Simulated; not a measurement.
# Screened interactions in CsRuCl3 (cubic perovskite) (Pm-3m)

Aim: U, U′ and J for the Ru d shell of CsRuCl3 (cubic perovskite) (Pm-3m).

Program: an electronic-structure code. Level of theory: non-magnetic PBE, then constrained RPA, plane waves, PAW. Results are calculated unless marked as measured.

The structure was built from a prototype and need not be the compound's stable phase.

### Step 1. Set-up

It takes space group Pm-3m (No. 221, cubic). Conventional cell: a = 4.978 Å, b = 4.978 Å, c = 4.978 Å, α = 90.00°, β = 90.00°, γ = 90.00°. Nearest to Cs lie 12 Cl at 3.52 Å. Ru has 6 Cl at 2.49 Å nearest. Cl has 2 Ru at 2.49 Å and 4 Cs at 3.52 Å nearest. Farther neighbours and most contacts between anions are not listed.

As a file:

```cif
data_structure
_symmetry_space_group_name_H-M 'P 1'
_symmetry_Int_Tables_number 1
_cell_length_a 4.9785
_cell_length_b 4.9785
_cell_length_c 4.9785
_cell_angle_alpha 90.000
_cell_angle_beta 90.000
_cell_angle_gamma 90.000
_cell_volume 123.39
loop_
_atom_site_label
_atom_site_type_symbol
_atom_site_fract_x
_atom_site_fract_y
_atom_site_fract_z
_atom_site_occupancy
Cs1 Cs 0.00000 0.00000 0.00000 1
Ru2 Ru 0.50000 0.50000 0.50000 1
Cl3 Cl 0.50000 0.50000 0.00000 1
Cl4 Cl 0.50000 0.00000 0.50000 1
Cl5 Cl 0.00000 0.50000 0.50000 1
```

The structure was relaxed with PBE. The structure type comes from a generator and need not be one that this composition takes. The structure was generated from a model, not taken from a measurement. The runs that relaxed it are not among those shown. The program's search for lower electronic states was switched off, so nothing shows that the state found is the lowest. Spin-orbit coupling is left out unless a step names it. The default PAW set here is soft_2. Its files were made with PBE.

### Step 2. PBE bands and orbital weights

This step: DFT, PBE, plane waves, PAW.

input.yaml

```yaml
crystal:
  lattice:
    - [-4.97849364, 0.0, 0.0]
    - [0.0, -4.97849364, 0.0]
    - [0.0, 0.0, 4.97849364]
  atoms:
    - { symbol: Cs, position: [0.0, 0.0, 0.0] }
    - { symbol: Ru, position: [0.5, 0.5, 0.5] }
    - { symbol: Cl, position: [0.5, 0.5, 0.0] }
    - { symbol: Cl, position: [0.5, 0.0, 0.5] }
    - { symbol: Cl, position: [0.0, 0.5, 0.5] }
kpoints:
  mp_grid: { grid: [6, 6, 6] }
  band_path:
    path:
      - [[0.0, 0.0, 0.0], [0.0, 0.5, 0.0], [0.5, 0.5, 0.0], [0.0, 0.0, 0.0], [0.5, 0.5, 0.5], [0.0, 0.5, 0.0]]
      - [[0.5, 0.5, 0.5], [0.5, 0.5, 0.0]]
    npoints: 10
hamiltonian:
  xc: pbe
scf:
  occupations: { method: gaussian, width: 0.08 }
  n_extra_bands: 19
  max_iter: 150
  lower_state_search: "off"
output:
  eigenvalues: true
  forces: true
  stress: true
  fatbands: true
  write_density: true
  write_potential: true
  elf: true
  volumetric_format: npy
```

Run with:

```
> dft run input.yaml --threads 4 --pin off --max-ram 9216MiB --backend cpu --events-out ev --progress --plain --runs-dir out
```

Numbers of over 12 decimals in the logs are rounded to 6 here.

What it wrote:

```text
scf.n_extra_bands = 19 over 23 filled bands (N_el = 46.0): the run solves 42 bands
Engine: dft, x86_64-unknown-linux-gnu
Pseudopotentials: kind: paw
Pseudopotential: Cs, paw, valence charge 9, recommended cutoff 420 eV (normal), Cs.paw
Pseudopotential: Ru, paw, valence charge 16, recommended cutoff 420 eV (normal), Ru.paw
Pseudopotential: Cl, paw, valence charge 7, recommended cutoff 420 eV (normal), Cl.paw
Functional definition: PBE
  parameter kappa = 0.804
  parameter beta = 0.066725
  exchange = pbe_x(kappa = kappa, mu = beta*pi^2/3)
  correlation = pbe_c(beta = beta)
Crystal: 5 atoms, lattice volume = 123.394 Å³
Basis set: ecut = 420 eV, 2469 PW (Γ), exchange–correlation on 72×72×72 points (8 copies of the dense FFT grid, shifted against one another)
Bands: 42, of which v1, the nominal top of the filled ones, is band 23 counted from 1 (22 counted from 0)
Symmetry: 48 space group operations
Space group: Pm-3m (ITA 221), of the structure as read, at distance tolerance 5.0e-5 Å
k-points: 20 of 216
Non-local potential: Cs, projectors of the file, l = 0: 3, l = 1: 2, l = 2: 2, l = 3: 2
Non-local potential: Ru, projectors of the file, l = 0: 3, l = 1: 2, l = 2: 2, l = 3: 1
Non-local potential: Cl, projectors of the file, l = 0: 2, l = 1: 2, l = 2: 2
PAW form: soft (Blöchl's): semilocal exchange-correlation on the pseudo side does not see the compensation charge
PAW one-centre angular grid: Cs, 194 points (default); XC on 64 Gauss nodes
PAW one-centre angular grid: Ru, 590 points (default); XC on 64 Gauss nodes
PAW one-centre angular grid: Cl, 110 points (default); XC on 64 Gauss nodes
Initial density: superposition of atomic densities (neutral atoms: chi_scale 0, normalization atom), corrected by the library's trained network
Initial wavefunctions: pseudopotential atomic-orbital guess
Functional: x = pbe(κ = 0.804, μ = 0.219515), c = pbe(β = 0.066725)
SCF iter   1: F=—  HF=-14792.032578 eV  |F-HF|=—  |Δ(HF+E_count)|=         —  Δρ=2.80e-3  dr2=2.80e-3  ethr=1.77e-3  ⟨swp⟩=6.0  Hψ=3807  notcnv=0  defer=149
preconditioner: auto → LDOS  [metal: Δε(μ)=0.055 eV  Ē_g=14.608 eV  σ=0.080 eV  W_gap=0.37  n_scr=26 (ndim 8)  ℏωp=20.6 eV  f_vac=0.019  D(μ)=6.20/eV (n_scr^D=56)  β→1.0]
SCF iter   2: F=—  HF=-14792.034651 eV  |F-HF|=—  |Δ(HF+E_count)|=   2.07e-3  Δρ=6.41e-4  dr2=3.27e-4  ethr=6.08e-6  ⟨swp⟩=2.2  Hψ=1463  notcnv=0  defer=184
SCF iter   3: F=—  HF=-14792.034530 eV  |F-HF|=—  |Δ(HF+E_count)|=   1.21e-4  Δρ=1.52e-4  dr2=3.09e-5  ethr=7.10e-7  ⟨swp⟩=2.0  Hψ=1073  notcnv=0  defer=184
SCF iter   4: F=—  HF=-14792.034625 eV  |F-HF|=—  |Δ(HF+E_count)|=   9.54e-5  Δρ=5.64e-5  dr2=8.22e-6  ethr=6.72e-8  ⟨swp⟩=2.1  Hψ=1053  notcnv=0  defer=184
SCF iter   5: F=—  HF=-14792.034624 eV  |F-HF|=—  |Δ(HF+E_count)|=   1.03e-6  Δρ=3.68e-5  dr2=2.62e-6  ethr=1.79e-8  ⟨swp⟩=1.0  Hψ=617  notcnv=0  defer=184
SCF iter   6: F=—  HF=-14792.034624 eV  |F-HF|=—  |Δ(HF+E_count)|=   4.99e-7  Δρ=9.28e-6  dr2=1.62e-7  ethr=5.70e-9  ⟨swp⟩=1.9  Hψ=691  notcnv=0  defer=184
SCF iter   7: F=-14792.034624 eV  HF=-14792.034624 eV  |F-HF|=1.52e-9  |Δ(HF+E_count)|=   1.16e-9  Δρ=2.12e-6  dr2=5.23e-9  ethr=2.17e-10  ⟨swp⟩=16.1  Hψ=6016  notcnv=0
SCF 1 converged in 7 iterations: F = -14792.034624 eV  dr2 = 5.23e-9
  greatest PAW one-centre occupation: 0.998 electrons in one spin orbital (limit 2), on the Ru atom at site 1 (counted from 0), in its partial waves of l = 0
NSCF: frozen V_eff on 62 k-points
SCF converged after 7 iterations
Free energy (F): -14792.034624 eV
Harris-Foulkes:  -14792.034624 eV  (|F-HF|=1.52e-9)
Internal energy: -14792.014760 eV  (E = F + TS)
E sigma→0 (E₀):  -14792.024692 eV
Entropy (-TS):   -0.019864 eV (-3.973 meV/atom)
Fermi energy:    7.110476 eV
--- Per-component energies (eV) ---
  E_band       = -323.190878
  E_kinetic    = 1141.294262
  E_local      = -3488.981303  (includes V_loc(G=0)·N_el)
  E_nonlocal   = 464.064758
  E_hartree    = 1262.883067
  E_xc         = -684.653770
  E_vxc        = -729.673292  (∫ρ·V_xc dr)
  E_paw        = -10507.292052  (= ΣΔE_a)
  E_vpaw       = -235.657624  (= ΣTr[D̂ρ^β])
  E_aug_tail   = 0.000094  (compensation charges beyond the density's cutoff)
  E_ewald      = -2979.329817
  E_smearing   = -0.019864  (= −TS)
  E_closure    = -0.000000  (closes the sum)
  Σ components = -14792.034624   (vs F -14792.034624, Δ=0.00e0)
--- Forces (eV/Å), atoms counted from 1 ---
  atom   1  Cs     0.00000000    -0.00000000     0.00000000
  atom   2  Ru    -0.00000000     0.00000000     0.00000000
  atom   3  Cl    -0.00000000     0.00000000    -0.00000000
  atom   4  Cl    -0.00000000     0.00000000    -0.00000000
  atom   5  Cl    -0.00000000    -0.00000000    -0.00000000
  max |Σ_I F_I| component: 1.06e-28 eV/Å
--- Stress (GPa, compression-positive) ---
       -0.015982       0.000000       0.000000
       -0.000000      -0.015982       0.000000
        0.000000       0.000000      -0.015982
  P = ⅓ Tr σ = -0.0160 GPa (-0.160 kbar)
--- Band table (eV; the first three rows and the last of 20) ---
  k-point 0: bands = [... 19 lower, 4.6047, 5.8104, 5.8104, 5.8104, 6.5321, 6.5321, 10.6023, 11.3934, ... 15 higher]
  k-point 1: bands = [... 19 lower, 4.4668, 5.8172, 6.1597, 6.1597, 6.5334, 7.0898, 11.0990, 11.6911, ... 15 higher]
  k-point 2: bands = [... 19 lower, 4.3041, 5.8310, 6.5358, 6.7033, 6.7033, 7.7061, 12.3925, 12.4630, ... 15 higher]
  k-point 19: bands = [... 19 lower, 4.8616, 7.3632, 7.3632, 7.3632, 10.1801, 10.1801, 11.9880, 11.9880, ... 15 higher]
```

It took 4.9 s on 4 threads of Intel Xeon Platinum 8259CL at 2.50GHz (Skylake/Cascade Lake), shared host; peak memory 0.59 GiB.

The column dr2 measures how far the density is from self-consistency, as an energy; F and HF (Harris–Foulkes) agree once it is small.

Numbers from this step:

| Quantity | Value |
| --- | --- |
| pressure | -0.01598 GPa |

The electronic bands at the labelled points (eV, zero at the Fermi level):

```
    point  band 20  band 21  band 22  band 23  band 24  band 25  band 26  band 27
        Γ    -2.51    -1.30    -1.30    -1.30    -0.58    -0.58     3.49     4.28
  halfway    -2.73    -1.29    -0.66    -0.66    -0.58     0.34     4.60     4.91
        X    -2.87    -1.27    -0.57    -0.17    -0.17     0.79     5.81     5.83
  halfway    -2.61    -0.67    -0.17    -0.13    -0.06     1.86     6.19     6.55
        M    -2.27    -0.18    -0.18    -0.03     0.15     3.07     6.36     6.75
  halfway    -2.68    -0.69    -0.64    -0.42    -0.18     1.19     5.26     5.36
        Γ    -2.51    -1.30    -1.30    -1.30    -0.58    -0.58     3.49     4.28
  halfway    -2.66    -0.44    -0.36    -0.36     1.17     1.17     5.47     5.76
        R    -2.25     0.25     0.25     0.25     3.07     3.07     4.88     4.88
  halfway    -2.56    -0.35    -0.05     0.00     1.13     2.10     5.92     6.12
        X    -2.87    -1.27    -0.57    -0.17    -0.17     0.79     5.81     5.83
jump to R    -2.25     0.25     0.25     0.25     3.07     3.07     4.88     4.88
  halfway    -2.26     0.01     0.01     0.20     1.50     3.07     5.54     5.74
        M    -2.27    -0.18    -0.18    -0.03     0.15     3.07     6.36     6.75
```

Of the projections kept (Ru 4d, Cl 3p), the largest for each band there; the rest of the weight can lie on other orbitals:

```
point     band 20     band 21     band 22     band 23     band 24     band 25     band 26     band 27
    Γ  Cl 3p 0.96  Ru 4d 0.98  Ru 4d 0.98  Ru 4d 0.98  Ru 4d 0.90  Ru 4d 0.90           -  Ru 4d 0.01
    X  Cl 3p 0.99  Ru 4d 0.98  Ru 4d 0.91  Ru 4d 0.77  Ru 4d 0.77  Ru 4d 0.62  Cl 3p 0.06  Cl 3p 0.02
    M  Cl 3p 1.00  Ru 4d 0.78  Ru 4d 0.78  Ru 4d 0.78  Ru 4d 0.80  Ru 4d 0.58  Cl 3p 0.02  Cl 3p 0.01
    Γ  Cl 3p 0.96  Ru 4d 0.98  Ru 4d 0.98  Ru 4d 0.98  Ru 4d 0.90  Ru 4d 0.90           -  Ru 4d 0.01
    R  Cl 3p 1.00  Ru 4d 0.77  Ru 4d 0.77  Ru 4d 0.77  Ru 4d 0.58  Ru 4d 0.58           -           -
    X  Cl 3p 0.99  Ru 4d 0.98  Ru 4d 0.91  Ru 4d 0.77  Ru 4d 0.77  Ru 4d 0.62  Cl 3p 0.06  Cl 3p 0.02
```

Valence density in the ac plane at fractional y = 0.500, with atoms of Ru and Cl within 0.2 Å of it. It is the smooth field of the valence electrons, not physical close to the nuclei.

Ten steps, logarithmic in the rise over the least value, from '_' (0.0 e/Å³) to '@' (9.6 e/Å³), each cell a mean:
```
______..--++**++**++::..____
______..::==++++++--::______
....__..::--====--::..____..
--::......::------::....::::
++==--::::==****++--::::--++
****==----##%%@@%%++----++**
--**++--==##@@@@@@**--==++++
++**++--==##@@@@%%**--==++**
**++==::--++######==::--==++
==--::..::--====--::..::::--
..........::------::........
______..::==++++==--..______
______..--++******==::..____
______..==**++--**++--..____
```
Columns run along a (5.0 Å), rows up along c (5.0 Å). Atoms in or near the plane, at fractional coordinates: Ru at (0.50, 0.50), Cl at (0.50, 0.00), Cl at (0.00, 0.50).

Electrostatic potential energy in the ac plane at fractional y = 0.500, with atoms of Ru and Cl within 0.2 Å of it. With pseudopotentials it is smooth inside the atoms' cores, unlike the true potential.

Ten even steps from '0' (-72 eV) to '9' (11 eV), each cell a mean:
```
99999633479999
99999865799999
99999988999999
99999988999999
78999865789997
35898410279974
23797200058853
34798300168863
57899632489986
99999987899999
99999999999999
99999877899999
99999743589999
99999532379999
```
Columns run along a (5.0 Å; values clipped at the 3rd and 97th percentile), rows up along c (5.0 Å). Atoms in or near the plane, at fractional coordinates: Ru at (0.50, 0.50), Cl at (0.50, 0.00), Cl at (0.00, 0.50).

### Step 3. Constrained RPA: Ru d, bands v3 to c2, 4×4×4 mesh, medium accuracy

Constrained RPA screens the interaction with every transition except those inside the target bands, which a later many-body model would treat itself.

This step: constrained RPA on PBE, plane waves, PAW.

input.yaml, the sections that differ from step 2:

```yaml
kpoints:
  mp_grid: { grid: [6, 6, 6] }
output:
  crpa:
    kmesh: [4, 4, 4]
    target_bands: [v3, c2]
    projections: [{ species: Ru, l: d, shell: 4 }]
  local_orbitals:
    kmesh: [8, 8, 8]
    orbitals: [{ species: Ru, l: d, shell: 4 }]
    window: { bands: [v3, c2] }
    seedname: lo
# crystal, hamiltonian, scf: as in step 2
```

What it wrote:

```text
[...]
Crystal: 5 atoms, lattice volume = 123.394 Å³
Basis set: ecut = 420 eV, 2469 PW (Γ)
Bands: 42, of which v1, the nominal top of the filled ones, is band 23 counted from 1 (22 counted from 0)
Symmetry: 48 space group operations
[...]
k-points: 20 of 216
[...]
SCF iter   1: F=—  HF=-14792.032633 eV  |F-HF|=—  |Δ(HF+E_count)|=         —  Δρ=2.80e-3  dr2=2.80e-3  ethr=1.77e-3  ⟨swp⟩=6.0  Hψ=3807  notcnv=0  defer=149
[...]
SCF iter   7: F=-14792.034587 eV  HF=-14792.034587 eV  |F-HF|=1.90e-9  |Δ(HF+E_count)|=   2.22e-9  Δρ=2.28e-6  dr2=6.26e-9  ethr=2.17e-10  ⟨swp⟩=11.0  Hψ=3767  notcnv=0
SCF 1 converged in 7 iterations: F = -14792.034587 eV  dr2 = 6.26e-9
[...]
NSCF: frozen V_eff on 38 k-points
[...]
cRPA screening: q 1/64
cRPA screening: q 2/64
cRPA screening: q 8/64 (q-point 3)
cRPA screening: q 11/64 (q-point 6)
cRPA screening: q 23/64 (q-point 7)
cRPA screening: q 35/64 (q-point 11)
cRPA screening: q 38/64 (q-point 22)
cRPA screening: q 46/64 (q-point 23)
cRPA screening: q 58/64 (q-point 27)
cRPA screening: q 64/64 (q-point 43)
SCF converged after 7 iterations
Free energy (F): -14792.034587 eV
[...]
Internal energy: -14792.014724 eV  (E = F + TS)
E sigma→0 (E₀):  -14792.024656 eV
Entropy (-TS):   -0.019863 eV (-3.973 meV/atom)
Fermi energy:    7.110496 eV
[...]
--- Band table (eV; the first three rows and the last of 20) ---
  k-point 0: bands = [... 19 lower, 4.6047, 5.8104, 5.8104, 5.8104, 6.5321, 6.5321, 10.6022, 11.3935, ... 15 higher]
  k-point 1: bands = [... 19 lower, 4.4668, 5.8172, 6.1597, 6.1597, 6.5334, 7.0899, 11.0989, 11.6911, ... 15 higher]
  k-point 2: bands = [... 19 lower, 4.3041, 5.8310, 6.5358, 6.7033, 6.7033, 7.7061, 12.3926, 12.4631, ... 15 higher]
  k-point 19: bands = [... 19 lower, 4.8616, 7.3632, 7.3632, 7.3632, 10.1802, 10.1802, 11.9880, 11.9880, ... 15 higher]
--- cRPA (band scheme, projected local orbitals): target bands 21..25 (1-based), 5 Wannier function(s), 4×4×4 mesh, 50 bands' worth read of 55 solved, ecut_chi 136.0 eV, v(q+G=0) probe_charge, pair densities all_electron ---
  bands read: the sum over 50 bands ends inside a degenerate multiplet in 10 slots, whose members it reads at an even weight; the widest, k=42: bands 49 to 51 (counted from 1) at 2/3 each
  χ-basis size per q: N_G = 428..466
  window electrons = 6.0000, filled by tetrahedron_uncorrected; constrained ε̄⁻¹(q = 0, 0) head = 0.281744; min gauge Gram eig = 0.5784
  Kanamori averages over each shell's own Wannier functions (sites counted from 0, functions from 1):
    Site 1, 4D, 5 of 5 d orbitals (Wannier functions 1, 2, 3, 4, 5; wannier90's mr 1, 2, 3, 4, 5):
      screened: U = 3.4636 eV, U' = 2.8077 eV, J = 0.3105 eV
      screened d-shell averages: U_bar = F0 = 2.9389 eV, J_bar = 0.4416 eV
      screened, to within: U = 5.5e-3 eV, U' = 5.5e-3 eV, J = 4.7e-4 eV
      screened d-shell averages, to within: U_bar = 4.7e-3 eV, J_bar = 6.6e-4 eV
      bare: V = 12.3677 eV, V' = 11.4571 eV, J = 0.4211 eV
      bare d-shell averages: V_bar = F0 = 11.6393 eV, J_bar = 0.6032 eV
  Hermiticity witness max|P − P†| over intra, direct and exchange elements: 7.11e-15 eV (screened), 5.33e-15 eV (bare)
  Reality witness max|Im| over intra, direct and exchange elements: 4.29e-17 eV (screened), 2.37e-17 eV (bare)
```

The job ended after 3.3 min (4 threads; peak memory 0.91 GiB; 12 min of CPU time).

Numbers from this step:

| Item | Value |
| --- | --- |
| U | 3.464 eV |
| U prime (inter-orbital) | 2.808 eV |
| J | 0.3105 eV |
| bare V | 12.37 eV |
| bare J | 0.4211 eV |
| stated bound on U | 0.005434 eV |
| U over bare V | 0.2801 |
| electrons in the window | 6.000 |
| head of the constrained inverse dielectric matrix | 0.2817 |
| least eigenvalue of the projection's overlap | 0.5784 |
| target functions | 5 |
| bands in the sums | 50 |
| r.m.s. miss of the model bands | 8.41e-4 eV |
| width of the target bands | 4.370 eV |
| weight of the projected orbitals in the window | 0.7775 |

On the Ru d shell, screening brings the on-site interaction from 12.4 eV down to U = 3.46 eV.

Kanamori averages over each shell's functions. Crpa shells, by row:

```
site  element  shell  orbitals  U (eV)  U' (eV)  J (eV)  bare V (eV)  bare V' (eV)  bare J (eV)  bound on U (eV)
   2       Ru     4D         5   3.464    2.808  0.3105        12.37         11.46       0.4211         0.005434
```

Density-density elements U_iijj, eV. U matrix, by row:

```
   orbital  Ru2 dz2  Ru2 dxz  Ru2 dyz  Ru2 dx2-y2  Ru2 dxy
   Ru2 dz2    3.274    2.898    2.898       2.553     2.66
   Ru2 dxz    2.898     3.59    2.871       2.739    2.871
   Ru2 dyz    2.898    2.871     3.59       2.739    2.871
Ru2 dx2-y2    2.553    2.739    2.739       3.274    2.977
   Ru2 dxy     2.66    2.871    2.871       2.977     3.59
```

Exchange elements U_ijji, eV. J matrix, by row:

```
   orbital  Ru2 dz2  Ru2 dxz  Ru2 dyz  Ru2 dx2-y2  Ru2 dxy
   Ru2 dz2        -    0.252    0.252       0.361    0.352
   Ru2 dxz    0.252        -    0.344       0.319    0.344
   Ru2 dyz    0.252    0.344        -       0.319    0.344
Ru2 dx2-y2    0.361    0.319    0.319           -    0.219
   Ru2 dxy    0.352    0.344    0.344       0.219        -
```

Projected local orbitals of the target window. The electronic bands at the labelled points (eV, zero at the Fermi level; # counts the bands kept):

```
    point     #1     #2     #3     #4     #5
        Γ  -1.30  -1.30  -1.30  -0.58  -0.58
  halfway  -1.29  -0.66  -0.66  -0.58   0.34
        X  -1.27  -0.57  -0.17  -0.17   0.79
  halfway  -0.67  -0.17  -0.13  -0.06   1.86
        M  -0.18  -0.18  -0.03   0.15   3.07
  halfway  -0.69  -0.64  -0.42  -0.18   1.19
        Γ  -1.30  -1.30  -1.30  -0.58  -0.58
  halfway  -0.44  -0.36  -0.36   1.17   1.17
        R   0.25   0.25   0.25   3.07   3.07
  halfway  -0.35  -0.05   0.00   1.13   2.10
        X  -1.27  -0.57  -0.17  -0.17   0.79
jump to R   0.25   0.25   0.25   3.07   3.07
  halfway   0.01   0.01   0.20   1.50   3.07
        M  -0.18  -0.18  -0.03   0.15   3.07
```

The same for Kohn-Sham, solved directly:

```
point     #1     #2     #3     #4     #5
    Γ  -1.30  -1.30  -1.30  -0.58  -0.58
    X  -1.27  -0.57  -0.17  -0.17   0.79
    M  -0.18  -0.18  -0.03   0.15   3.07
    Γ  -1.30  -1.30  -1.30  -0.58  -0.58
    R   0.25   0.25   0.25   3.07   3.07
    X  -1.27  -0.57  -0.17  -0.17   0.79
    R   0.25   0.25   0.25   3.07   3.07
    M  -0.18  -0.18  -0.03   0.15   3.07
```

The first set of electronic bands as a text plot (rows in eV):

```
    3.0 |              **                    *****        *******
    2.8 |             *
    2.6 |            *   *                  *    **
    2.4 |                                          *       *
    2.3 |           *     *                *
    2.1 |                                         * *
    1.9 |                                                   *
    1.7 |                  **            **        * *
    1.5 |          *                                         *
    1.3 |                                             *
    1.2 |         *          *          *           *  *
    1.0 |
    0.8 |      ***                                      **
    0.6 |     *               *        *             *        *
    0.4 |   **
    0.2 |                      *     **      *****    *   ******
    0.1 |           ******                 **    ****      ***  *
   -0.1 |  *   ***************  *   *    ***       *******    ***
   -0.3 | *   *   *  **  **** **        ***         *  *
   -0.5 |*   *   *  *      ***  ** *    *               *
   -0.7 |********            **   *    *             *   *
   -0.8 |          *          **     **               *
   -1.0 |  *      *            **   *                  *
   -1.2 |*********              ****                    **
         Γ      X      M          Γ            R        X|R     M
```

Onsite levels, by row:

```
   orbital  level less Fermi level (eV)
   Ru2 dz2                        1.026
   Ru2 dxz                      -0.3561
   Ru2 dyz                      -0.3561
Ru2 dx2-y2                        1.026
   Ru2 dxy                      -0.3561
```

Largest distinct elements between sites. Hoppings, by row:

```
      from          to    cell  distance (Å)   t (eV)
   Ru2 dz2     Ru2 dz2   0 0 1         4.978  -0.5757
Ru2 dx2-y2  Ru2 dx2-y2   1 0 0         4.978   -0.435
Ru2 dx2-y2     Ru2 dz2   0 1 0         4.978  -0.2438
   Ru2 dyz     Ru2 dyz  0 -1 0         4.978  -0.1722
   Ru2 dz2     Ru2 dz2  0 -1 0         4.978  -0.1535
Ru2 dx2-y2  Ru2 dx2-y2  1 -1 0         7.041   0.0826
   Ru2 dz2     Ru2 dz2   0 1 1         7.041   0.0548
Ru2 dx2-y2     Ru2 dz2  -1 0 1         7.041  -0.0482
   Ru2 dxy     Ru2 dxy  -1 1 0         7.041  -0.0452
   Ru2 dz2     Ru2 dz2  0 0 -2         9.957  -0.0418
Ru2 dx2-y2  Ru2 dx2-y2   2 0 0         9.957  -0.0309
   Ru2 dz2     Ru2 dz2  1 -1 0         7.041  -0.0287
```

(Part 1 of 2 ends here.)

[Paths, hosts, dates, memory and timing lines, banners, echoed tables and standing remarks are left out of the program output.]

[Logs are printed without paths, hosts, clocks, repeated set-up lines and the standing remarks that a program may print on its own settings, such as how far it seeks lower states.]

[Runs of the session that timed out or met a known fault of the program may be left out.]

[Hosts, paths, dates, database ids (printed as entryN), source tags and the programs' standing remarks are cut or masked in the printed files.]
